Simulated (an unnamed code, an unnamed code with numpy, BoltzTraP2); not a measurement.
# Strain and the band edges of Zn2C (invented, antifluorite type)

Wanted: volume and shear deformation potentials of Zn2C (invented, antifluorite type), with elastic constants from the same runs. The cell was relaxed beforehand at this level; its volume lies 19.3 % over that of the starting entry.

Method: DFT LDA, scalar-relativistic, plane waves, PAW, in the unnamed code.

## (1) Set-up

The structure is cubic, space group Fm-3m (No. 225). The conventional cell has a = 5.070 Å, b = 5.070 Å, c = 5.070 Å, α = 90.00°, β = 90.00°, γ = 90.00°. C has 8 Zn at 2.20 Å nearest. Nearest to Zn lie 4 C at 2.20 Å. Farther neighbours are not listed.

## (2) Tight relaxation

The runs that follow take small differences, which need a base closer to rest than an ordinary relaxation gives.

The input, input.yaml:

```yaml
crystal:
  lattice:
    - [0.0, 2.534887832, 2.534887832]
    - [2.534887832, 0.0, 2.534887832]
    - [2.534887832, 2.534887832, 0.0]
  atoms:
    - { symbol: C, position: [0.0, 0.0, 0.0] }
    - { symbol: Zn, position: [0.25, 0.25, 0.25] }
    - { symbol: Zn, position: [0.75, 0.75, 0.75] }
kpoints:
  mp_grid: { grid: [12, 12, 12] }
hamiltonian:
  xc: lda
scf:
  occupations: { method: gaussian, width: 0.01 }
output:
  forces: true
  stress: true
  eigenvalues: true
relax:
  adjacent_minimum: "off"
  f_tol: 0.001
  max_steps: 60
  cell: { stress_tol: 0.01 }
```

Launch:

```bash
> dft run input.yaml --threads 2 --pin off --max-ram 5120MiB --backend cpu --events-out ev --progress --plain --runs-dir out
```

Numbers of over 12 decimals in the logs are rounded to 6 here.

The log of the run:

```text
Engine: dft, aarch64-unknown-linux-gnu
Pseudopotentials: kind: paw
Pseudopotential: C, paw, valence charge 4, recommended cutoff 420 eV (normal), C.paw
Pseudopotential: Zn, paw, valence charge 12, recommended cutoff 420 eV (normal), Zn.paw
Functional definition: SPW92
  exchange = slater_x
  correlation = pw_c
Crystal: 3 atoms, lattice volume = 32.577 Å³
Basis set: ecut = 420 eV, 609 PW (Γ)
[...]
--- Relaxed structure (3 steps of the walk, 3 accepted, 1 SCFs on fresh bases) ---
  F+E_penalty+E_count = -6733.49533294 eV   max|allowed force component| = 2.968e-17 eV/Å   (the final SCF, on the basis selected at the relaxed cell)
  cell:  # Å, volume = 32.5859 Å³
    - [0, 2.535127, 2.535127]
    - [2.535127, 0, 2.535127]
    - [2.535127, 2.535127, 0]
  atoms:
    - { symbol: C, position: [0, 0, 0] }
    - { symbol: Zn, position: [0.25, 0.25, 0.25] }
    - { symbol: Zn, position: [0.75, 0.75, 0.75] }
[key lines of the parts left out:]
SCF converged after 9 iterations
Free energy (F): -6733.495333 eV
Fermi energy:    12.894042 eV
P = ⅓ Tr σ = 0.0003 GPa (0.003 kbar)
```

Elapsed: 5.3 s, on 2 threads of Arm Neoverse V1, shared host; peak memory 0.33 GiB; 9.9 s of CPU time.

Little changed from the start: no atom moved by 0.005 Å and no cell edge by 0.1 %.

Numbers from this step:

| Quantity | Value |
| --- | --- |
| free energy | -6733.4953 eV |
| pressure | 3.44e-4 GPa |
| energy per atom | -2244.4984 eV |
| volume per atom | 10.86 Å³ |
| VBM k | 0, 0, 0 |
| CBM k | 0, 0, 0 |
| gap on the ground-state mesh | 0.1672 eV |
| direct gap on the ground-state mesh | 0.1672 eV |

## (3) Effective masses

Central differences along 13 directions give the curvature at each extremum. Two step lengths are used, which the caption names.

The input, input.yaml:

```yaml
crystal:
  lattice:
    - [0.0, 2.5351274891, 2.5351274891]
    - [2.5351274891, 0.0, 2.5351274891]
    - [2.5351274891, 2.5351274891, 0.0]
  atoms:
    - { symbol: C, position: [0.0, 0.0, 0.0] }
    - { symbol: Zn, position: [0.25, 0.25, 0.25] }
    - { symbol: Zn, position: [0.75, 0.75, 0.75] }
kpoints:
  mp_grid: { grid: [12, 12, 12] }
hamiltonian:
  xc: lda
scf:
  occupations: { method: gaussian, width: 0.01 }
  n_extra_bands: 9
output:
  eigenvalues: true
  eigenstates:
    kpoints:
      - [0.0, 0.0, 0.0]
      - [0.0, 0.003227825, 0.003227825]
      - [0.003227825, 0.0, 0.003227825]
      - [0.003227825, 0.003227825, 0.0]
      - [0.002282417, 0.002282417, 0.004564833]
      - [-0.002282417, 0.002282417, 0.0]
      - [0.002282417, 0.004564833, 0.002282417]
      - [-0.002282417, 0.0, 0.002282417]
      [... 204 more points cut here ...]
checkpoint:
  read: start.run
  write: ck
  compress: false
  write_wavefunctions: false
  write_every: 100000
```

The log of the run:

```text
[...]
Crystal: 3 atoms, lattice volume = 32.586 Å³
Basis set: ecut = 420 eV, 609 PW (Γ)
Bands: 23, of which v1, the nominal top of the filled ones, is band 14 counted from 1 (13 counted from 0)
Symmetry: 48 space group operations
[...]
k-points: 72 of 1728
[...]
--- Band table (eV; the first three rows and the last of 72) ---
  k-point 0: bands = [... 10 lower, 5.8341, 12.8101, 12.8101, 12.8101, 12.9773, 16.9477, 16.9477, 16.9477, ... 5 higher]
  k-point 1: bands = [... 10 lower, 5.7926, 11.7930, 12.6791, 12.6791, 13.6318, 16.8684, 17.1673, 17.1673, ... 5 higher]
  k-point 2: bands = [... 10 lower, 5.6735, 10.3994, 12.3815, 12.3815, 13.9813, 16.9623, 17.6584, 17.6584, ... 5 higher]
  k-point 71: bands = [... 10 lower, 5.9422, 7.5358, 7.7038, 7.7038, 16.7949, 18.2052, 18.2052, 18.2724, ... 5 higher]
[key lines of the parts left out:]
SCF converged after 6 iterations
Free energy (F): -6733.495333 eV
Fermi energy:    12.894042 eV
```

Run time: 3.7 s. Hardware: 2 threads; peak memory 0.32 GiB; 7.1 s of CPU time.

This step gave:

- gap: 0.1672 eV
- least direct gap at the extrema: 0.1672 eV

Principal masses from central differences at 0.008 and 0.03 1/Å; none where several bands meet, where no mass tensor could be fitted or where the gap at the point is too small for a parabola. Band extrema:

```csv
band,point,k1,k2,k3,valleys in the zone,degeneracy,E - E_VBM (eV),direct gap there (eV),m1 (m_e),m2 (m_e),m3 (m_e),DOS mass of one valley (m_e),conductivity mass (m_e),non-parabolicity (1/eV)
conduction,Γ,0,0,0,1,1,0.1672,0.1672,0.0265,0.0265,0.0265,0.0265,0.0265,5.5
conduction,X,0,-0.5,-0.5,3,1,0.9926,5.004,0.281,0.281,0.865,0.409,0.363,-
conduction,L,0,0,-0.5,4,1,1.052,2.253,0.151,0.151,4.56,0.469,0.222,-
valence,Γ,0,0,0,1,3,0,0.1672,-,-,-,-,-,-
```

The refined gap is 0.167 eV, within a few meV of the value on the ground-state mesh. The valence top is threefold here, which spin–orbit coupling would split.

## (4) Strained cell: uniform, +0.5 %

Uniform scaling of the cell gives the volume potentials and the stiffness against it.

The cell differs from the one that the last finished run ended in (a 3.585 → 3.603 Å, b 3.585 → 3.603 Å, c 3.585 → 3.603 Å).

The input, input.yaml:

```yaml
crystal:
  lattice:
    - [0.0, 2.5478031265, 2.5478031265]
    - [2.5478031265, 0.0, 2.5478031265]
    - [2.5478031265, 2.5478031265, 0.0]
  atoms:
    - { symbol: C, position: [0.0, 0.0, 0.0] }
    - { symbol: Zn, position: [0.25, 0.25, 0.25] }
    - { symbol: Zn, position: [0.75, 0.75, 0.75] }
kpoints:
  mp_grid: { grid: [10, 10, 10] }
hamiltonian:
  xc: lda
scf:
  occupations: { method: gaussian, width: 0.01 }
  n_extra_bands: 8
output:
  forces: true
  stress: true
  eigenvalues: true
  eigenstates: { kpoints: [[0.0, 0.0, 0.0], [0.0, 0.0, 0.0]] }
  write_potential: true
  volumetric_format: npy
```

The log of the run:

```text
[...]
Crystal: 3 atoms, lattice volume = 33.077 Å³
Basis set: ecut = 420 eV, 645 PW (Γ)
Bands: 22, of which v1, the nominal top of the filled ones, is band 14 counted from 1 (13 counted from 0)
[... 1 set-up line as in the run before ...]
[...]
k-points: 47 of 1000
[...]
k-point 0: bands = [... 10 lower, 5.5937, 12.5477, 12.5477, 12.5477, 12.6543, 16.6664, 16.6664, 16.6664, ... 4 higher]
  k-point 1: bands = [... 10 lower, 5.5359, 11.2613, 12.3692, 12.3692, 13.4281, 16.5627, 16.9681, 16.9681, ... 4 higher]
  k-point 2: bands = [... 10 lower, 5.3738, 9.5428, 11.9981, 11.9981, 13.7107, 16.8108, 17.5561, 17.5561, ... 4 higher]
  k-point 46: bands = [... 10 lower, 5.6065, 7.3352, 7.5024, 7.6688, 15.9394, 16.8855, 18.5750, 18.7017, ... 4 higher]
[key lines of the parts left out:]
SCF converged after 6 iterations
Free energy (F): -6733.490556 eV
Fermi energy:    12.601475 eV
P = ⅓ Tr σ = -2.4012 GPa (-24.012 kbar)
```

Elapsed: 1.3 s, on 2 threads; peak memory 0.3 GiB.

From the run's Fermi level; bands 1 to 14 are filled. Levels at the listed points:

```csv
k1,k2,k3,band 12 (eV),band 13 (eV),band 14 (eV),band 15 (eV),band 16 (eV),band 17 (eV)
0,0,0,-0.0538,-0.0538,-0.0538,0.0528,4.065,4.065
0,0,0,-0.0538,-0.0538,-0.0538,0.0528,4.065,4.065
```

The pressure is -2.40 GPa.

The run ends at a pressure of -2.40 GPa.

## (5) Strained cell: uniform, -0.5 %

The same strain reversed: the difference of the two runs gives the linear term.

The cell differs from the one that the last finished run ended in (a 3.603 → 3.567 Å, b 3.603 → 3.567 Å, c 3.603 → 3.567 Å).

input.yaml, as its differences from that of step 4:

```diff
@@ -2,5 +2,5 @@
   lattice:
-    - [0.0, 2.5478031265, 2.5478031265]
-    - [2.5478031265, 0.0, 2.5478031265]
-    - [2.5478031265, 2.5478031265, 0.0]
+    - [0.0, 2.5224518516, 2.5224518516]
+    - [2.5224518516, 0.0, 2.5224518516]
+    - [2.5224518516, 2.5224518516, 0.0]
   atoms:
```

The log of the run:

```text
[...]
Crystal: 3 atoms, lattice volume = 32.100 Å³
Basis set: ecut = 420 eV, 609 PW (Γ)
Bands: 22, of which v1, the nominal top of the filled ones, is band 14 counted from 1 (13 counted from 0)
[... 1 set-up line as in the run before ...]
[...]
k-points: 47 of 1000
[...]
k-point 0: bands = [... 10 lower, 6.0790, 13.0784, 13.0784, 13.0784, 13.3069, 17.2346, 17.2346, 17.2346, ... 4 higher]
  k-point 1: bands = [... 10 lower, 6.0176, 11.8130, 12.8930, 12.8930, 14.0437, 17.1588, 17.5461, 17.5461, ... 4 higher]
  k-point 2: bands = [... 10 lower, 5.8454, 10.0507, 12.5111, 12.5111, 14.3469, 17.4295, 18.1497, 18.1497, ... 4 higher]
  k-point 46: bands = [... 10 lower, 6.0721, 7.8104, 7.8495, 8.1187, 16.5098, 17.5672, 19.2349, 19.4191, ... 4 higher]
[key lines of the parts left out:]
SCF converged after 6 iterations
Free energy (F): -6733.490567 eV
Fermi energy:    13.192877 eV
P = ⅓ Tr σ = 2.5458 GPa (25.458 kbar)
```

Wall time 1.3 s (2 threads); peak memory 0.3 GiB; 2.3 s of CPU time.

From the run's Fermi level; bands 1 to 14 are filled. Levels at the listed points:

```csv
k1,k2,k3,band 12 (eV),band 13 (eV),band 14 (eV),band 15 (eV),band 16 (eV),band 17 (eV)
0,0,0,-0.1145,-0.1145,-0.1145,0.114,4.042,4.042
0,0,0,-0.1145,-0.1145,-0.1145,0.114,4.042,4.042
```

The pressure is 2.55 GPa.

The run ends at a pressure of 2.55 GPa.

## (6) Strained cell: along z, +0.5 %

A stretch along z lowers the symmetry: it can split degenerate edges and shift valleys on the z axis against those on x and y.

The cell differs from the one that the last finished run ended in (a 3.567 → 3.594 Å, b 3.567 → 3.594 Å, c 3.567 → 3.585 Å).

input.yaml, as its differences from that of step 5:

```diff
@@ -2,5 +2,5 @@
   lattice:
-    - [0.0, 2.5224518516, 2.5224518516]
-    - [2.5224518516, 0.0, 2.5224518516]
-    - [2.5224518516, 2.5224518516, 0.0]
+    - [0.0, 2.5351274891, 2.5478031265]
+    - [2.5351274891, 0.0, 2.5478031265]
+    - [2.5351274891, 2.5351274891, 0.0]
   atoms:
```

The log of the run:

```text
[...]
Crystal: 3 atoms, lattice volume = 32.749 Å³
Basis set: ecut = 420 eV, 625 PW (Γ)
Bands: 22, of which v1, the nominal top of the filled ones, is band 14 counted from 1 (13 counted from 0)
Symmetry: 16 space group operations
[...]
k-points: 102 of 1000
[...]
k-point 0: bands = [... 10 lower, 5.7579, 12.7015, 12.7330, 12.7330, 12.8695, 16.8364, 16.8364, 16.8881, ... 4 higher]
  k-point 1: bands = [... 10 lower, 5.6983, 11.4435, 12.5310, 12.5518, 13.6310, 16.7570, 17.1447, 17.1746, ... 4 higher]
  k-point 2: bands = [... 10 lower, 5.5310, 9.7101, 12.1554, 12.1785, 13.9201, 17.0133, 17.7500, 17.7553, ... 4 higher]
  k-point 101: bands = [... 10 lower, 5.7343, 7.2540, 8.7589, 8.7589, 13.7417, 14.4065, 20.2935, 21.9195, ... 4 higher]
[key lines of the parts left out:]
SCF converged after 6 iterations
Free energy (F): -6733.493458 eV
Fermi energy:    12.801493 eV
P = ⅓ Tr σ = -0.8318 GPa (-8.318 kbar)
```

Elapsed: 2.4 s, on 2 threads; peak memory 0.34 GiB.

From the run's Fermi level; bands 1 to 14 are filled. Levels at the listed points:

```csv
k1,k2,k3,band 12 (eV),band 13 (eV),band 14 (eV),band 15 (eV),band 16 (eV),band 17 (eV)
0,0,0,-0.1,-0.0685,-0.0685,0.068,4.035,4.035
0,0,0,-0.1,-0.0685,-0.0685,0.068,4.035,4.035
```

The run ends at a pressure of -0.83 GPa.

## (7) Strained cell: along z, -0.5 %

The opposite sign, so that central differences cancel the even orders.

The cell differs from the one that the last finished run ended in (a 3.594 → 3.576 Å, b 3.594 → 3.576 Å, γ 59.8 → 60.2°).

input.yaml, as its differences from that of step 6:

```diff
@@ -2,4 +2,4 @@
   lattice:
-    - [0.0, 2.5351274891, 2.5478031265]
-    - [2.5351274891, 0.0, 2.5478031265]
+    - [0.0, 2.5351274891, 2.5224518516]
+    - [2.5351274891, 0.0, 2.5224518516]
     - [2.5351274891, 2.5351274891, 0.0]
```

The log of the run:

```text
[...]
Crystal: 3 atoms, lattice volume = 32.423 Å³
Basis set: ecut = 420 eV, 609 PW (Γ)
Bands: 22, of which v1, the nominal top of the filled ones, is band 14 counted from 1 (13 counted from 0)
[... 1 set-up line as in the run before ...]
[...]
k-points: 102 of 1000
[...]
k-point 0: bands = [... 10 lower, 5.9198, 12.8894, 12.8894, 12.9197, 13.0871, 17.0085, 17.0603, 17.0603, ... 4 higher]
  k-point 1: bands = [... 10 lower, 5.8589, 11.6272, 12.7057, 12.7264, 13.8361, 16.9554, 17.3398, 17.3649, ... 4 higher]
  k-point 2: bands = [... 10 lower, 5.6883, 9.8794, 12.3264, 12.3494, 14.1322, 17.2193, 17.9503, 17.9508, ... 4 higher]
  k-point 101: bands = [... 10 lower, 5.8847, 7.4885, 8.8403, 8.8403, 13.8646, 14.5072, 20.6245, 22.1618, ... 4 higher]
[key lines of the parts left out:]
SCF converged after 6 iterations
Free energy (F): -6733.493525 eV
Fermi energy:    13.003395 eV
P = ⅓ Tr σ = 0.8161 GPa (8.161 kbar)
```

Wall time 2.4 s (2 threads); peak memory 0.33 GiB.

From the run's Fermi level; bands 1 to 14 are filled. Levels at the listed points:

```csv
k1,k2,k3,band 12 (eV),band 13 (eV),band 14 (eV),band 15 (eV),band 16 (eV),band 17 (eV)
0,0,0,-0.114,-0.114,-0.0837,0.0837,4.005,4.057
0,0,0,-0.114,-0.114,-0.0837,0.0837,4.005,4.057
```

The run ends at a pressure of 0.82 GPa.

## (8) Strained cell: shear along [111], +0.5 %

A shear along [111] gives the trigonal potential and C44. The ions follow it, since the sublattices can shift against each other.

The cell differs from the one that the last finished run ended in (a 3.576 → 3.603 Å, b 3.576 → 3.603 Å, c 3.585 → 3.603 Å, α 59.9 → 59.3°, β 59.9 → 59.3°, γ 60.2 → 59.3°).

input.yaml, the sections that differ from step 7:

```yaml
crystal:
  lattice:
    - [0.0253512749, 2.5478031265, 2.5478031265]
    - [2.5478031265, 0.0253512749, 2.5478031265]
    - [2.5478031265, 2.5478031265, 0.0253512749]
  atoms:
    - { symbol: C, position: [0.0, 0.0, 0.0] }
    - { symbol: Zn, position: [0.25, 0.25, 0.25] }
    - { symbol: Zn, position: [0.75, 0.75, 0.75] }
relax:
  adjacent_minimum: "off"
  f_tol: 0.002
  max_steps: 30
# kpoints, hamiltonian, scf, output: as in step 7
```

The log of the run:

```text
[...]
k-point 115: bands = [... 10 lower, 5.3052, 5.5574, 11.6738, 11.6738, 14.0095, 18.1146, 18.1146, 18.7088, ... 4 higher]
--- Relaxed structure (3 steps of the walk, 3 accepted, 0 SCFs on fresh bases) ---
  F+E_penalty+E_count = -6733.49221201 eV   max|allowed force component| = 5.734e-6 eV/Å
  atoms:
    - { symbol: C, position: [0, 0, 0] }
    - { symbol: Zn, position: [0.249947, 0.249947, 0.249947] }
    - { symbol: Zn, position: [0.750053, 0.750053, 0.750053] }
[key lines of the parts left out:]
SCF converged after 7 iterations
Free energy (F): -6733.492212 eV
Fermi energy:    12.898686 eV
P = ⅓ Tr σ = 0.0232 GPa (0.232 kbar)
```

Run time: 7 s. Hardware: 2 threads; peak memory 0.36 GiB; 13 s of CPU time.

From the run's Fermi level; bands 1 to 14 are filled. Levels at the listed points:

```csv
k1,k2,k3,band 12 (eV),band 13 (eV),band 14 (eV),band 15 (eV),band 16 (eV),band 17 (eV)
0,0,0,-0.118,-0.0722,-0.0722,0.0717,3.855,4.157
0,0,0,-0.118,-0.0722,-0.0722,0.0717,3.855,4.157
```

## (9) Strained cell: shear along [111], -0.5 %

The same strain reversed: the difference of the two runs gives the linear term.

The cell differs from the one that the last finished run ended in (a 3.603 → 3.567 Å, b 3.603 → 3.567 Å, c 3.603 → 3.567 Å, α 59.3 → 60.7°, β 59.3 → 60.7°, γ 59.3 → 60.7°).

input.yaml, as its differences from that of step 8:

```diff
@@ -2,5 +2,5 @@
   lattice:
-    - [0.0253512749, 2.5478031265, 2.5478031265]
-    - [2.5478031265, 0.0253512749, 2.5478031265]
-    - [2.5478031265, 2.5478031265, 0.0253512749]
+    - [-0.0253512749, 2.5224518516, 2.5224518516]
+    - [2.5224518516, -0.0253512749, 2.5224518516]
+    - [2.5224518516, 2.5224518516, -0.0253512749]
   atoms:
```

The log of the run:

```text
[...]
Crystal: 3 atoms, lattice volume = 32.583 Å³
Basis set: ecut = 420 eV, 621 PW (Γ)
Bands: 22, of which v1, the nominal top of the filled ones, is band 14 counted from 1 (13 counted from 0)
Symmetry: 12 space group operations
[...]
k-points: 116 of 1000
[...]
k-point 115: bands = [... 10 lower, 5.2753, 5.6452, 11.5481, 11.5481, 13.7178, 17.8676, 17.8676, 18.7882, ... 4 higher]
--- Relaxed structure (3 steps of the walk, 3 accepted, 0 SCFs on fresh bases) ---
  F+E_penalty+E_count = -6733.49210189 eV   max|allowed force component| = 8.899e-7 eV/Å
  atoms:
    - { symbol: C, position: [0, 0, 0] }
    - { symbol: Zn, position: [0.250120, 0.250120, 0.250120] }
    - { symbol: Zn, position: [0.749880, 0.749880, 0.749880] }
[key lines of the parts left out:]
SCF converged after 7 iterations
Free energy (F): -6733.492102 eV
Fermi energy:    12.904275 eV
P = ⅓ Tr σ = 0.0233 GPa (0.233 kbar)
```

Wall time 6.9 s (2 threads); peak memory 0.35 GiB.

From the run's Fermi level; bands 1 to 14 are filled. Levels at the listed points:

```csv
k1,k2,k3,band 12 (eV),band 13 (eV),band 14 (eV),band 15 (eV),band 16 (eV),band 17 (eV)
0,0,0,-0.1061,-0.1061,-0.0669,0.0669,3.941,3.941
0,0,0,-0.1061,-0.1061,-0.0669,0.0669,3.941,3.941
```

## (10) Deformation potentials

Levels of different cells share no zero. Differences between bands need none; single edges are taken against the potential at the nuclei.

This step: DFT LDA, scalar-relativistic, plane waves, PAW (unnamed code with numpy post-processing).

Numbers from this step:

```
bulk modulus                            : 164.9 GPa
conduction volume potential             : -6.399 eV, from the electrostatic potential at the nuclei
valence volume potential                : -2.336 eV, from the electrostatic potential at the nuclei
C11                                     : 336.2 GPa
C12                                     : 79.1 GPa
C44                                     : 72.4 GPa
shear deformation potential b           : -2.061 eV (Bir-Pikus, valence band at Γ)
shear deformation potential d           : -1.635 eV (Bir-Pikus, valence band at Γ)
volume deformation potential of the gap : -4.063 eV, dE_gap/dlnV
pressure coefficient of the gap         : 24.6 meV/GPa
```

Central differences at +-0.005; hydro per unit volume strain; trig: xy = yz = xz; mean over a degenerate set; potential at the nuclei: smooth potential under a Gaussian of 0.2 Å, mean over atoms; neither reference gives absolute potentials. Deformation, by row:

```csv
strain,band,point,kx (Å⁻¹),ky (Å⁻¹),kz (Å⁻¹),"dE/d(strain), from the electrostatic potential at the nuclei (eV)",the same from the deepest semicore band (eV),lowest branch less the mean (eV),highest branch less the mean (eV)
hydro,conduction,Γ,0,0,0,-6.399,-,-,-
hydro,valence,Γ,0,0,0,-2.336,-,0,0
zz,conduction,Γ,0,0,0,-6.401,-,-,-
zz,valence,Γ,0,0,0,-2.348,-,-4.121,2.061
trig,conduction,Γ,0,0,0,-0.077,-,-,-
trig,valence,Γ,0,0,0,-0.002,-,-5.664,2.832
```

One per cent more volume, by uniform scaling, moves the gap of 0.17 eV by -41 meV.

## (11) What came out

* bulk modulus: 164.9 GPa
* conduction volume potential: -6.399 eV, from the electrostatic potential at the nuclei
* valence volume potential: -2.336 eV, from the electrostatic potential at the nuclei
* C11: 336.2 GPa
* C12: 79.1 GPa
* C44: 72.4 GPa
* shear deformation potential b: -2.061 eV (Bir-Pikus, valence band at Γ)
* shear deformation potential d: -1.635 eV (Bir-Pikus, valence band at Γ)
* volume deformation potential of the gap: -4.063 eV, dE_gap/dlnV
* pressure coefficient of the gap: 24.6 meV/GPa

In words: The gap changes by -4.06 eV per unit of uniform volume strain, and by 25 meV per GPa of hydrostatic pressure. Uniform shrinking of the cell opens the gap. Differences between bands need no reference. Shifts of a single edge depend on the reference, and the one used here is not absolute. The structure was built on a prototype and is not known to exist; its stability against other structures was not tested. Without spin–orbit coupling the valence top is threefold; the coupling would split off one band and change the heavy-hole masses.

[Launcher and loader lines and one remark on files are left out of these logs.]

[Logs are printed without paths, hosts, clocks, repeated set-up lines and the standing remarks that a program may print on its own settings, such as how far it seeks lower states.]

[Hosts, paths, dates, database ids (printed as entryN), source tags and the programs' standing remarks are cut or masked in the printed files.]
